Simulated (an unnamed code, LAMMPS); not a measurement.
# Amorphous 68SiO2-28Y2O3-4Na2O (mol %) (89 atoms): cheaper and dearer calculations compared, part 2 of 3

One fixed geometry of amorphous 68SiO2-28Y2O3-4Na2O (mol %) (89 atoms) is solved on a ladder of settings. A setting counts as converged where the r.m.s. difference of forces stays under 1 % of the r.m.s. force.

unnamed code; Kohn-Sham DFT, PBE, PAW (set soft_2), plane waves.

The cell: 17 Si, 14 Y, 2 Na and 56 O. The quench rate of 10 K/ps is orders of magnitude faster than experiment. The starting topology of bonds comes from the classical model. Only the Γ point is sampled in the main run, in a cell whose shortest periodic width is 11 Å.

So far. Step 4 (Cutoff 200 eV): Forces differ from the reference by 346 meV/Å r.m.s., 47 % of their size, far over a tolerance of 1 %; the energy by +4223 meV/atom, the pressure by -0.024 GPa and the gap by -0.20 eV. The setting is coarser than the default on purpose.

**5. Support functions high**

The cell is solved in localised support functions. Besides, the program derives a nominal cutoff of 631 eV for this run, against the reference's 420.

This step: Kohn-Sham DFT, PBE, PAW (set soft_2), localised support functions (high) (unnamed code).

The input, input.yaml:

```yaml
crystal:
  lattice:
    - [10.87009, 0.0, 0.0]
    - [0.0, 10.87009, 0.0]
    - [0.0, 0.0, 10.87009]
  atoms:
    [... the 89 atom lines of step 3 ...]
kpoints:
  mp_grid: { grid: [1, 1, 1] }
hamiltonian:
  xc: pbe
scf:
  occupations: { method: fixed }
  eigensolver: { kind: { support_functions: { accuracy: high } } }
  max_iter: 150
output:
  forces: true
  stress: true
  populations: true
  dos:
    method: { smearing: { sigma: 0.15 } }
    de: 0.1
    projected: { site_lists: { Na: [Na], O: [O], Si: [Si], "Y": ["Y"] } }
  eigenvalues: true
```

The run is started by

```bash
$ dft run input.yaml --threads 4 --pin off --max-ram 15872MiB --backend cpu --events-out ev --progress --plain --runs-dir out
```

Numbers of over 12 decimals in the logs are rounded to 6 here.

Log:

```text
Warning: scf.eigensolver.kind.support_functions: disabling space-group detection — the functions' gradient is summed over unrotated k-points, so no spatial operation reduces the k-mesh or symmetrises the density; time reversal is kept, so that k and −k are solved as one point where they differ and the mesh holds both, and exact exchange and, on two spinor components, a DFT+U term hold to it where the run has them: [...]
Warning: basis.ecutwfc = 631 eV, auto-derived: no grid that the accuracy of the support functions lays serves the files at the lower one that their records recommend; a deck with other species or settings can derive another value
settings of this run that can trade accuracy for cost: scf.eigensolver.kind.support_functions [...]
[...]
Crystal: 89 atoms, lattice volume = 1284.397 Å³
Basis set: ecut = 631 eV, 46297 PW (Γ), exchange–correlation on 216×216×216 points (8 copies of the dense FFT grid, shifted against one another)
Bands: 346, of which v1, the nominal top of the filled ones, is band 288 counted from 1 (287 counted from 0)
Symmetry: 1 space group operations
k-points: 1
[...]
SCF iter   1: F=—  HF=-99557.363650 eV  |F-HF|=—  |Δ(HF+E_count)|=         —  Δρ=8.79e-2  dr2=1.33e2  ethr=1.00e-1
[...]
SCF iter  20: F=—  HF=-99565.517293 eV  |F-HF|=—  |Δ(HF+E_count)|=   3.40e-4  Δρ=7.94e-7  dr2=1.61e-8  ethr=7.42e-12  κ⁻¹=1.3e-4(r=7)
SCF iter  21: F=-99565.517489 eV  HF=-99565.517489 eV  |F-HF|=2.07e-9  |Δ(HF+E_count)|=   1.97e-4  Δρ=3.99e-7  dr2=5.40e-9  ethr=2.80e-12
SCF 1 converged in 21 iterations: F = -99565.519431 eV  dr2 = 5.40e-9
[...]
output.dos: on the support functions the solved levels are converged up to 5.642 eV from the Fermi level, so that the curves end at 4.760 eV, below the run's highest bands: a larger scf.n_extra_bands or scf.max_iter (beside forces or a stress its default or more) can extend them
SCF converged after 21 iterations
Stability not checked: this state was not tested for a lower state beside it, because the mixer in use, unlike msr1, does not test its closes by its own steps (another_mixer; see scf.mixing.algorithm and scf.lower_state_search)
Free energy (F): -99565.519431 eV
[...]
Internal energy: -99565.519431 eV  (E = F + TS)
E sigma→0 (E₀):  -99565.519431 eV
Fermi energy:    5.417059 eV
[...]
Σ components = -99565.519431   (vs F -99565.519431, Δ=0.00e0)
--- Forces (eV/Å), atoms counted from 1 ---
  atom   1  Si    -0.52003824     1.64252079    -0.38936211
  atom   2  Si     0.25836150    -0.39213884     0.08339523
  atom   3  Si    -0.95197850     0.74519873     1.33124297
  atom   4  Si     0.83533065    -0.72746359     0.19315762
[...]
atom  89  O      0.15706512     0.19620144    -0.06349819
  max |Σ_I F_I| component: 2.51e-4 eV/Å
--- Stress (GPa, compression-positive) ---
       -0.839074       1.048702       1.559281
        1.048700       0.983076       0.179512
        1.559281       0.179513      -0.670213
  P = ⅓ Tr σ = -0.1754 GPa (-1.754 kbar)
--- Band table (eV) ---
[...]
--- Löwdin populations: 89 sites ---
  site symbol       q [e]
     0     Si      2.2939
     1     Si      2.3776
     2     Si      2.2677
[...]
88      O      6.7784
  spilling = 0.008510 (of n_electrons = 576.000000)
[...]
```

The job ended after 17 min (4 threads of Arm Neoverse V2, shared host; peak memory 12 GiB).

The program notes that the band table was not solved further than the SCF left it and it switched symmetry off.

Keys that differ from the reference: support_functions.accuracy = "high" and scf.max_iter = 150.

Forces differ from the reference by 0.42 meV/Å r.m.s., 0.057 % of their size, well within a tolerance of 1 %; the energy by -4.7 meV/atom. It took 17 min and 21 cycles; the reference's time can't be set against it, since the two runs asked for unlike analyses.

**6. Functional LDA**

LDA has no gradient correction and tends to overbind.

This step: Kohn-Sham DFT, LDA, PAW (set soft_2), plane waves (unnamed code).

input.yaml, the sections that differ from step 5:

```yaml
hamiltonian:
  xc: lda
scf:
  occupations: { method: fixed }
output:
  forces: true
  stress: true
  populations: true
  dos:
    method: { smearing: { sigma: 0.08 } }
    de: 0.1
    projected: { site_lists: { Na: [Na], O: [O], Si: [Si], "Y": ["Y"] } }
  eigenvalues: true
# crystal, kpoints: as in step 5
```

Log:

```text
[...]
Crystal: 89 atoms, lattice volume = 1284.397 Å³
Basis set: ecut = 420 eV, 25173 PW (Γ)
Bands: 377, of which v1, the nominal top of the filled ones, is band 288 counted from 1 (287 counted from 0)
Symmetry: 1 space group operations
[...]
k-points: 1
[...]
SCF iter   1: F=—  HF=-96942.027510 eV  |F-HF|=—  |Δ(HF+E_count)|=         —  Δρ=1.39e-2  dr2=2.38e0  ethr=1.77e-3  ⟨swp⟩=5.0  Hψ=1314  notcnv=0  defer=86
[...]
SCF iter  10: F=—  HF=-96941.370450 eV  |F-HF|=—  |Δ(HF+E_count)|=   2.58e-7  Δρ=4.43e-6  dr2=2.37e-7  ethr=1.74e-11  ⟨swp⟩=15.0  Hψ=2279  notcnv=0
SCF iter  11: F=-96941.370450 eV  HF=-96941.370450 eV  |F-HF|=3.74e-9  |Δ(HF+E_count)|=  9.60e-10  Δρ=1.08e-6  dr2=1.94e-8  ethr=1.74e-11  ⟨swp⟩=4.0  Hψ=1127  notcnv=0
SCF 1 converged in 11 iterations: F = -96941.370450 eV  dr2 = 1.94e-8
[...]
SCF converged after 11 iterations
Free energy (F): -96941.370450 eV
[...]
Internal energy: -96941.370450 eV  (E = F + TS)
E sigma→0 (E₀):  -96941.370450 eV
Fermi energy:    5.002764 eV
[...]
Σ components = -96941.370450   (vs F -96941.370450, Δ=0.00e0)
--- Forces (eV/Å), atoms counted from 1 ---
  atom   1  Si    -0.51454390     1.63615054    -0.45093943
  atom   2  Si     0.25291727    -0.34076957     0.08689066
  atom   3  Si    -0.91261050     0.74290609     1.27778641
  atom   4  Si     0.84299916    -0.71328852     0.20289157
[...]
atom  89  O      0.09005202     0.05910213    -0.10392703
  max |Σ_I F_I| component: 9.27e-5 eV/Å
--- Stress (GPa, compression-positive) ---
       -7.972100       0.980869       1.657719
        0.980869      -6.094005       0.097450
        1.657719       0.097450      -7.943394
  P = ⅓ Tr σ = -7.3365 GPa (-73.365 kbar)
--- Band table (eV) ---
[...]
--- Löwdin populations: 89 sites ---
  site symbol       q [e]
     0     Si      2.3343
     1     Si      2.4134
     2     Si      2.3099
[...]
88      O      6.7527
  spilling = 0.008697 (of n_electrons = 576.000000)
```

The job ended after 19 s (4 threads; peak memory 1.6 GiB; 74 s of CPU time).

Forces differ from the reference by 137 meV/Å r.m.s., 18 % of their size; the pressure by -7.2 GPa and the gap by -0.15 eV.

**7. K-mesh 2×2×2**

A denser mesh tests the sampling of the Brillouin zone.

This step: Kohn-Sham DFT, PBE, PAW (set soft_2), plane waves (unnamed code).

input.yaml, the sections that differ from step 6:

```yaml
kpoints:
  mp_grid: { grid: [2, 2, 2] }
hamiltonian:
  xc: pbe
output:
  forces: true
  stress: true
  populations: true
  dos:
    method: { smearing: { sigma: 0.15 } }
    de: 0.1
    projected: { site_lists: { Na: [Na], O: [O], Si: [Si], "Y": ["Y"] } }
  eigenvalues: true
# crystal, scf: as in step 6
```

Log:

```text
[...]
Crystal: 89 atoms, lattice volume = 1284.397 Å³
Basis set: ecut = 420 eV, 25173 PW (Γ), exchange–correlation on 150×150×150 points (8 copies of the dense FFT grid, shifted against one another)
Bands: 377, of which v1, the nominal top of the filled ones, is band 288 counted from 1 (287 counted from 0)
Symmetry: 1 space group operations
[...]
k-points: 8
[...]
SCF iter   1: F=—  HF=-99565.166308 eV  |F-HF|=—  |Δ(HF+E_count)|=         —  Δρ=2.26e-3  dr2=7.42e-2  ethr=1.77e-3  ⟨swp⟩=5.0  Hψ=10497  notcnv=0  defer=692
[...]
SCF iter   9: F=—  HF=-99565.166311 eV  |F-HF|=—  |Δ(HF+E_count)|=   5.48e-7  Δρ=4.56e-6  dr2=2.47e-7  ethr=1.19e-10  ⟨swp⟩=2.0  Hψ=3706  notcnv=0  defer=684
SCF iter  10: F=-99565.166311 eV  HF=-99565.166311 eV  |F-HF|=2.15e-8  |Δ(HF+E_count)|=   9.58e-9  Δρ=1.19e-6  dr2=1.99e-8  ethr=1.74e-11  ⟨swp⟩=14.4  Hψ=17775  notcnv=0
SCF 1 converged in 10 iterations: F = -99565.166311 eV  dr2 = 1.99e-8
[...]
SCF converged after 10 iterations
Free energy (F): -99565.166311 eV
[...]
Internal energy: -99565.166311 eV  (E = F + TS)
E sigma→0 (E₀):  -99565.166311 eV
Fermi energy:    5.416703 eV
[...]
Σ components = -99565.166311   (vs F -99565.166311, Δ=0.00e0)
--- Forces (eV/Å), atoms counted from 1 ---
  atom   1  Si    -0.51803011     1.63954263    -0.38794712
  atom   2  Si     0.26206891    -0.39585811     0.08492037
  atom   3  Si    -0.94814297     0.74195156     1.33243894
  atom   4  Si     0.83518748    -0.72812947     0.19543952
[...]
atom  89  O      0.15646967     0.19629051    -0.06315020
  max |Σ_I F_I| component: 1.04e-4 eV/Å
--- Stress (GPa, compression-positive) ---
       -0.839041       1.044737       1.554509
        1.044735       0.984713       0.179799
        1.554510       0.179799      -0.663906
  P = ⅓ Tr σ = -0.1727 GPa (-1.727 kbar)
--- Band table (eV; the first three rows and the last of 8) ---
[...]
--- Löwdin populations: 89 sites ---
  site symbol       q [e]
     0     Si      2.2926
     1     Si      2.3768
     2     Si      2.2672
[...]
88      O      6.7790
  spilling = 0.008481 (of n_electrons = 576.000000)
```

It took 3.2 min on 4 threads; peak memory 9.3 GiB.

Forces differ from the reference by 5.3 meV/Å r.m.s., 0.72 % of their size, within a tolerance of 1 %; the energy by -0.68 meV/atom. It took 3.2 min and 10 cycles; the reference's time can't be set against it, since the two runs asked for unlike analyses.

**8. Accuracy high**

The program's preset is set to high. The cutoff stays at 420 eV, so this doesn't test the plane-wave basis.

input.yaml, the sections that differ from step 7:

```yaml
kpoints:
  mp_grid: { grid: [1, 1, 1] }
output:
  forces: true
  stress: true
  populations: true
  dos:
    method: { smearing: { sigma: 0.1 } }
    de: 0.1
    projected: { site_lists: { Na: [Na], O: [O], Si: [Si], "Y": ["Y"] } }
  eigenvalues: true
accuracy: high
# crystal, hamiltonian, scf: as in step 7
```

Log:

```text
[...]
Crystal: 89 atoms, lattice volume = 1284.397 Å³
Basis set: ecut = 420 eV, 25173 PW (Γ), exchange–correlation on 180×180×180 points (8 copies of the dense FFT grid, shifted against one another)
Bands: 377, of which v1, the nominal top of the filled ones, is band 288 counted from 1 (287 counted from 0)
Symmetry: 1 space group operations
[...]
k-points: 1
[...]
SCF iter   1: F=—  HF=-99565.105617 eV  |F-HF|=—  |Δ(HF+E_count)|=         —  Δρ=2.30e-3  dr2=7.58e-2  ethr=1.77e-3  ⟨swp⟩=5.0  Hψ=1314  notcnv=0  defer=86
[...]
SCF iter  11: F=—  HF=-99565.105391 eV  |F-HF|=—  |Δ(HF+E_count)|=   3.13e-8  Δρ=7.10e-7  dr2=5.80e-9  ethr=3.81e-12  ⟨swp⟩=2.0  Hψ=463  notcnv=0
SCF iter  12: F=-99565.105391 eV  HF=-99565.105391 eV  |F-HF|=5.53e-10  |Δ(HF+E_count)|=   1.63e-9  Δρ=2.15e-7  dr2=5.92e-10  ethr=1.00e-12  ⟨swp⟩=2.0  Hψ=1182  notcnv=0
SCF 1 converged in 12 iterations: F = -99565.105391 eV  dr2 = 5.92e-10
[...]
SCF converged after 12 iterations
Free energy (F): -99565.105391 eV
[...]
Internal energy: -99565.105391 eV  (E = F + TS)
E sigma→0 (E₀):  -99565.105391 eV
Fermi energy:    5.417157 eV
[...]
Σ components = -99565.105391   (vs F -99565.105391, Δ=0.00e0)
--- Forces (eV/Å), atoms counted from 1 ---
  atom   1  Si    -0.51989939     1.64259112    -0.38951195
  atom   2  Si     0.25842440    -0.39215458     0.08297537
  atom   3  Si    -0.95191556     0.74460187     1.33136852
  atom   4  Si     0.83517349    -0.72777208     0.19332389
[...]
atom  89  O      0.15712316     0.19630531    -0.06363328
  max |Σ_I F_I| component: 1.21e-5 eV/Å
--- Stress (GPa, compression-positive) ---
       -0.834438       1.048147       1.558985
        1.048146       0.987209       0.179463
        1.558985       0.179463      -0.664719
  P = ⅓ Tr σ = -0.1706 GPa (-1.706 kbar)
--- Band table (eV) ---
[...]
--- Löwdin populations: 89 sites ---
  site symbol       q [e]
     0     Si      2.2934
     1     Si      2.3771
     2     Si      2.2672
[...]
88      O      6.7790
  spilling = 0.008481 (of n_electrons = 576.000000)
```

Wall time 24 s (4 threads); peak memory 1.9 GiB; 91 s of CPU time.

Forces differ from the reference by 0.008 meV/Å r.m.s., 0.0011 % of their size, well within a tolerance of 1 %.

**9. Cutoff 300 eV**

The basis is cut, and this run measures the price in accuracy. It goes from 420 to 300 eV.

Changes to input.yaml since step 8:

```diff
@@ -18,3 +18,3 @@
   dos:
-    method: { smearing: { sigma: 0.1 } }
+    method: { smearing: { sigma: 0.15 } }
     de: 0.1
@@ -22,2 +22,3 @@
   eigenvalues: true
-accuracy: high
+basis:
+  ecutwfc: "300 eV"
```

Log:

```text
[...]
Crystal: 89 atoms, lattice volume = 1284.397 Å³
Basis set: ecut = 300 eV, 15203 PW (Γ), exchange–correlation on 128×128×128 points (8 copies of the dense FFT grid, shifted against one another)
Bands: 377, of which v1, the nominal top of the filled ones, is band 288 counted from 1 (287 counted from 0)
Symmetry: 1 space group operations
[...]
k-points: 1
[...]
SCF iter   1: F=—  HF=-99540.193848 eV  |F-HF|=—  |Δ(HF+E_count)|=         —  Δρ=1.68e-2  dr2=9.26e-1  ethr=1.77e-3  ⟨swp⟩=5.0  Hψ=1307  notcnv=0  defer=87
[...]
SCF iter  10: F=-99540.280495 eV  HF=-99540.280495 eV  |F-HF|=3.27e-9  |Δ(HF+E_count)|=   1.62e-7  Δρ=2.36e-6  dr2=7.00e-8  ethr=1.74e-11  ⟨swp⟩=15.0  Hψ=2244  notcnv=0
SCF 1 converged in 10 iterations: F = -99540.280495 eV  dr2 = 7.00e-8
[...]
SCF converged after 10 iterations
Free energy (F): -99540.280495 eV
[...]
Internal energy: -99540.280495 eV  (E = F + TS)
E sigma→0 (E₀):  -99540.280495 eV
Fermi energy:    5.418673 eV
[...]
--- Forces (eV/Å), atoms counted from 1 ---
  atom   1  Si    -0.52504161     1.65867907    -0.38593611
  atom   2  Si     0.25214373    -0.39416571     0.09257135
  atom   3  Si    -0.95843059     0.75886319     1.35044503
  atom   4  Si     0.82819417    -0.73673372     0.18116444
  atom   5  Si    -1.78900549    -0.94024458    -1.40213004
  atom   6  Si     0.12998761     0.91294366     0.74319791
  atom   7  Si     0.19539926    -0.33033450     1.81426164
  atom   8  Si     1.34605083     0.20295984    -0.79898373
  atom   9  Si    -0.16323981     0.84045994     0.50106712
  atom  10  Si     0.07924970     0.28039589    -0.03181723
  atom  11  Si     1.47386578    -0.92053985     0.02526174
  atom  12  Si    -0.37828872     0.26409398    -0.29106331
  atom  13  Si    -1.09182610     1.18547934    -0.42223913
  atom  14  Si     0.57402279     0.60345794    -1.16865038
[...]
atom  88  O      0.98595861     0.45678173    -0.28170685
  atom  89  O      0.15893158     0.21045831    -0.06008403
  max |Σ_I F_I| component: 1.79e-4 eV/Å
--- Stress (GPa, compression-positive) ---
       -0.795630       1.057670       1.574237
        1.057668       1.038493       0.192840
        1.574238       0.192841      -0.637827
  P = ⅓ Tr σ = -0.1317 GPa (-1.317 kbar)
--- Band table (eV) ---
[...]
--- Löwdin populations: 89 sites ---
  site symbol       q [e]
     0     Si      2.2789
     1     Si      2.3633
     2     Si      2.2525
[...]
88      O      6.7934
  spilling = 0.007911 (of n_electrons = 576.000000)
```

Elapsed: 13 s, on 4 threads; peak memory 1.1 GiB.

Forces differ from the reference by 15 meV/Å r.m.s., 2.0 % of their size, over a tolerance of 1 %; the energy by +279 meV/atom, the pressure by +0.039 GPa and the gap by -0.016 eV. The setting is coarser than the default on purpose.

**10. A changed input**

A doubtful change is made on purpose, to see how the program answers.

This step: Kohn-Sham DFT, PBE, PAW (set soft_2), localised support functions (medium) (unnamed code).

input.yaml, the sections that differ from step 9:

```yaml
scf:
  occupations: { method: fixed }
  eigensolver: { kind: { support_functions: { accuracy: medium, radius: 1.5 } } }
  max_iter: 75
output:
  forces: true
# crystal, kpoints, hamiltonian: as in step 9
# basis: removed
```

Log:

```text
Warning: scf.eigensolver.kind.support_functions: disabling space-group detection — the functions' gradient is summed over unrotated k-points, so no spatial operation reduces the k-mesh or symmetrises the density; time reversal is kept, so that k and −k are solved as one point where they differ and the mesh holds both, and exact exchange and, on two spinor components, a DFT+U term hold to it where the run has them: [...]
Warning: basis.ecutwfc = 464 eV, auto-derived: no grid that the accuracy of the support functions lays serves the files at the lower one that their records recommend; a deck with other species or settings can derive another value
settings of this run that can trade accuracy for cost: scf.eigensolver.kind.support_functions [...]
Engine: dft, aarch64-unknown-linux-gnu
Pseudopotentials: kind: paw
Pseudopotential: Si, paw, valence charge 4, recommended cutoff 420 eV (normal), Si.paw
Pseudopotential: Y, paw, valence charge 11, recommended cutoff 420 eV (normal), Y.paw
Pseudopotential: Na, paw, valence charge 9, recommended cutoff 420 eV (normal), Na.paw
Pseudopotential: O, paw, valence charge 6, recommended cutoff 420 eV (normal), O.paw
[... 5 lines on functional and potentials left out ...]
Error: SCF: the radius of support functions is under 3.55 Å, the least for these sites at the functions' level (scf.eigensolver.kind.support_functions.accuracy). Use scf.eigensolver.kind: auto, or type scf.eigensolver.kind.support_functions.radius at least as long, [...]
```

Elapsed: 5.7 s, on 4 threads; peak memory 0.34 GiB.

The program refuses radii under 3.55 Å for these atoms at this level.

**11. All settings compared**

Differences are against the plane-wave reference (Kohn-Sham DFT, PBE, PAW (set soft_2), plane waves), whose r.m.s. force component is 0.742 eV/Å. Energies are set beside the reference only for runs with its functional, potentials and electron count. The program adds a Pulay correction for the finite basis to its stress, so pressure follows the cutoff otherwise than in a code without one. Times are for 4 threads of Arm Neoverse V2, shared host. The reference's time includes grids, which some other runs skip.

| run | Δ force, r.m.s. (meV/Å) | share of r.m.s. force (%) | Δ energy (meV/atom) | Δ pressure (GPa) | Δ gap (eV) | cycles | time | host memory (GiB) |
| --- | --- | --- | --- | --- | --- | --- | --- | --- |
| reference | - | - | - | - | - | 10 | 22 s | 1.7 |
| cutoff 200 eV | 346 | 46.6 | 4223 | -0.0242 | -0.200 | 11 | 10 s | 0.78 |
| support functions high | 0.424 | 0.0571 | -4.65 | -0.0048 | 4.0e-4 | 21 | 17 min | 12 |
| functional LDA | 137 | 18.5 | - | -7.17 | -0.147 | 11 | 19 s | 1.6 |
| k-mesh 2×2×2 | 5.32 | 0.717 | -0.684 | -0.0021 | -8.0e-4 | 10 | 3.2 min | 9.3 |
| accuracy high | 0.008 | 0.0011 | 0 | 0 | 0 | 12 | 24 s | 1.9 |
| cutoff 300 eV | 14.6 | 1.97 | 279 | 0.039 | -0.0162 | 10 | 13 s | 1.1 |

(Part 2 of 3 ends here.)

[Logs are printed without paths, hosts, clocks, repeated set-up lines and the standing remarks that a program may print on its own settings, such as how far it seeks lower states.]

[Hosts, paths, dates, database ids (printed as entryN), source tags and the programs' standing remarks are cut or masked in the printed files.]
